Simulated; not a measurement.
# Transmission past a defect: armchair GaN nanoribbon (N = 3, H edges), divacancy of Ga and N, part 2 of 4

Wanted: the relaxed defect and the transmission past it, beside the channels of the perfect wire.

DFT PBE, plane waves, PAW; relaxation of a wire's period (the session's first sound run).

So far. Step 2 (Relaxing the period): The cell's length comes to 5.595 Å with spin left out.

**3. The perfect wire**

This step: DFT PBE, plane waves, PAW; channels and complex bands of a perfect wire.

At the relaxed period the Bloch states of the perfect wire are found at each energy: those that move forward count the open channels, and those that decay describe how a disturbance dies away inside the wire itself. An energy step of 0.05 eV is too coarse for the program's thermal average, and saves time.

The input, input.yaml:

```yaml
crystal:
  lattice:
    - [12.854, 0.0, 0.0]
    - [0.0, 7.0, 0.0]
    - [0.0, 0.0, 5.5946143094]
  atoms:
    - { symbol: Ga, position: [0.373812837, 0.5, 0.00112218] }
    - { symbol: Ga, position: [0.626212971, 0.5, 0.00112218] }
    - { symbol: "N", position: [0.380441043, 0.5, 0.32850313] }
    - { symbol: "N", position: [0.619584765, 0.5, 0.32850313] }
    - { symbol: H, position: [0.31150504, 0.5, 0.418122411] }
    - { symbol: H, position: [0.688520767, 0.5, 0.418122411] }
    - { symbol: Ga, position: [0.500012904, 0.5, 0.509731528] }
    - { symbol: "N", position: [0.500012904, 0.5, 0.840669229] }
    - { symbol: H, position: [0.268342206, 0.5, 0.864439287] }
    - { symbol: H, position: [0.731683601, 0.5, 0.864439287] }
kpoints:
  mp_grid: { grid: [1, 1, 15] }
scf:
  occupations: { method: fermi_dirac, width: 0.05 }
hamiltonian:
  xc: pbe
output:
  transmission:
    e_range: [-1.5, 1.5]
    de: 0.05
    kmesh: [1, 1]
    reduced_basis: true
    leads: [[0, 0]]
basis:
  ecutwfc: "340 eV"
```

Command:

```
$ dft run input.yaml --threads 4 --pin off --max-ram 16384MiB --backend cpu --events-out ev --progress --plain --runs-dir out
```

Numbers of over 12 decimals in the logs are rounded to 6 here.

The log of the run:

```text
Warning: basis.ecutwfc = 340 eV is below the records' recommended 420 eV, and the density's cutoff is lower with it unless basis.ecutrho_ratio is high enough to keep the records' density cutoff: compare with a run at a higher cutoff
[...]
Crystal: 10 atoms, lattice volume = 503.392 Å³
Basis set: ecut = 340 eV, 7187 PW (Γ)
Bands: 39, of which v1, the nominal top of the filled ones, is band 29 counted from 1 (28 counted from 0)
Symmetry: 4 space group operations
[...]
k-points: 8 of 15 (time reversal used)
[...]
SCF iter   1: F=—  HF=-12564.637227 eV  |F-HF|=—  |Δ(HF+E_count)|=         —  Δρ=2.60e-3  dr2=1.99e-2  ethr=1.77e-3  ⟨swp⟩=7.8  Hψ=1582  notcnv=0  defer=2
[...]
SCF iter   8: F=-12564.649744 eV  HF=-12564.649744 eV  |F-HF|=8.01e-9  |Δ(HF+E_count)|=   7.19e-8  Δρ=2.68e-6  dr2=4.35e-8  ethr=1.72e-10  ⟨swp⟩=11.5  Hψ=1215  notcnv=0
SCF 1 converged in 8 iterations: F = -12564.649744 eV  dr2 = 4.35e-8
[...]
transmission: 7 of 42 steps passed
transmission: 14 of 42 steps passed
[...]
transmission: 42 of 42 steps passed
SCF converged after 8 iterations
Free energy (F): -12564.649744 eV
[...]
Internal energy: -12564.649744 eV  (E = F + TS)
E sigma→0 (E₀):  -12564.649744 eV
Fermi energy:    -1.507984 eV
[...]
--- Band table (eV; the first three rows and the last of 8) ---
  k-point 0: bands = [... 25 lower, -4.5078, -4.4197, -3.6830, -3.3084, 0.3198, 1.2775, 1.3232, 1.3276, ... 6 higher]
  k-point 1: bands = [... 25 lower, -4.5193, -4.4343, -3.6799, -3.3363, 0.3270, 1.2637, 1.3399, 1.3407, ... 6 higher]
  k-point 2: bands = [... 25 lower, -4.5593, -4.4757, -3.6717, -3.4157, 0.3525, 1.2250, 1.3751, 1.3912, ... 6 higher]
  k-point 7: bands = [... 25 lower, -4.8470, -4.4486, -4.2397, -3.6113, 0.9718, 0.9935, 1.3925, 1.4253, ... 6 higher]
--- Transmission ---
  basis      : 643 plane waves across, 7 finite elements along
  points     : 1, standing for a mesh of 1 x 1
  energies   : 61 from -1.500000 to 1.500000 eV about the Fermi level, 0.050000 eV apart; the leads are filled to 0.000000 eV, and channels, transmission and decay are at 0.000000 eV
  crystal 0  : N3H4Ga3, at the sites [0, 0], period 5.5946 Å: whole cells are its period
    offset         : up to 0.0000 Å between an atom of the period and one for which it stands
    channels       : 0.000000e0 a spin
    conductance    : none, crystal 0 has no channel at the energies, or these end too early or step too widely for 300 K: set another output.transmission.e_range or a lower de, or, where they end at an eighth of basis.ecutwfc, a higher one
    slowest decay  : 0.4042 /Å at (0.0000, 0.0000)
```

It took 32 s on 4 threads of Arm Neoverse V1, shared host; peak memory 0.95 GiB; 1.8 min of CPU time.

In the SCF lines HF is the Harris–Foulkes energy and dr2 the Hartree energy of the density residual, in eV; the loop may stop once dr2 is under the threshold and the program's other checks hold. Hψ counts applications of the Hamiltonian.

Numbers from this step:

| Item | Value |
| --- | --- |
| channels at the energy nearest the Fermi level, one spin | 0 |
| slowest decay in the lead at the energy nearest the Fermi level | 0.4042 Å⁻¹ |
| band gap | 3.628 eV |

The open channels of the lead, one spin stays at 0 for energy from -1.5 to 1.5 eV.

The slowest values at each energy, most degenerate partners merged, listed up to 1.5 1/Å. Table of Im kz of the slowest decaying states by energy, zero at the Fermi level:

```
energy (eV)  decay 1 (Å⁻¹)  decay 2 (Å⁻¹)  decay 3 (Å⁻¹)  decay 4 (Å⁻¹)
      -1.50          0.242          0.398          0.403          0.541
      -1.35          0.287          0.402          0.408          0.556
      -1.20          0.323          0.405          0.413          0.569
      -1.05          0.352          0.407          0.416          0.581
      -0.90          0.377          0.408          0.419          0.592
      -0.75          0.397          0.409          0.420          0.601
      -0.60          0.410          0.415          0.421          0.610
      -0.45          0.409          0.421          0.431          0.617
      -0.30          0.408          0.420          0.444          0.624
      -0.15          0.407          0.418          0.455          0.631
       0.00          0.404          0.415          0.465          0.637
       0.15          0.401          0.411          0.473          0.631
       0.30          0.398          0.407          0.480          0.623
       0.45          0.393          0.401          0.485          0.613
       0.60          0.388          0.394          0.490          0.602
       0.75          0.382          0.386          0.493          0.589
       0.90          0.376          0.376          0.494          0.574
       1.05          0.365          0.368          0.495          0.558
       1.20          0.351          0.359          0.494          0.540
       1.35          0.334          0.350          0.492          0.519
       1.50          0.313          0.339          0.487          0.495
```

By hand: a barrier of this wire, of length L, would pass T ∝ exp(−2κL) at this energy; with κ = 0.404 Å⁻¹ one decade takes ln 10 / (2κ) = 2.85 Å.

At the computed energy nearest the Fermi level there are 0 channels a spin; the gap is 3.63 eV.

(Part 2 of 4 ends here.)

[Logs are printed without paths, hosts, clocks, repeated set-up lines and the standing remarks that a program may print on its own settings, such as how far it seeks lower states.]

[Hosts, paths, dates, database ids (printed as entryN), source tags and the programs' standing remarks are cut or masked in the printed files.]
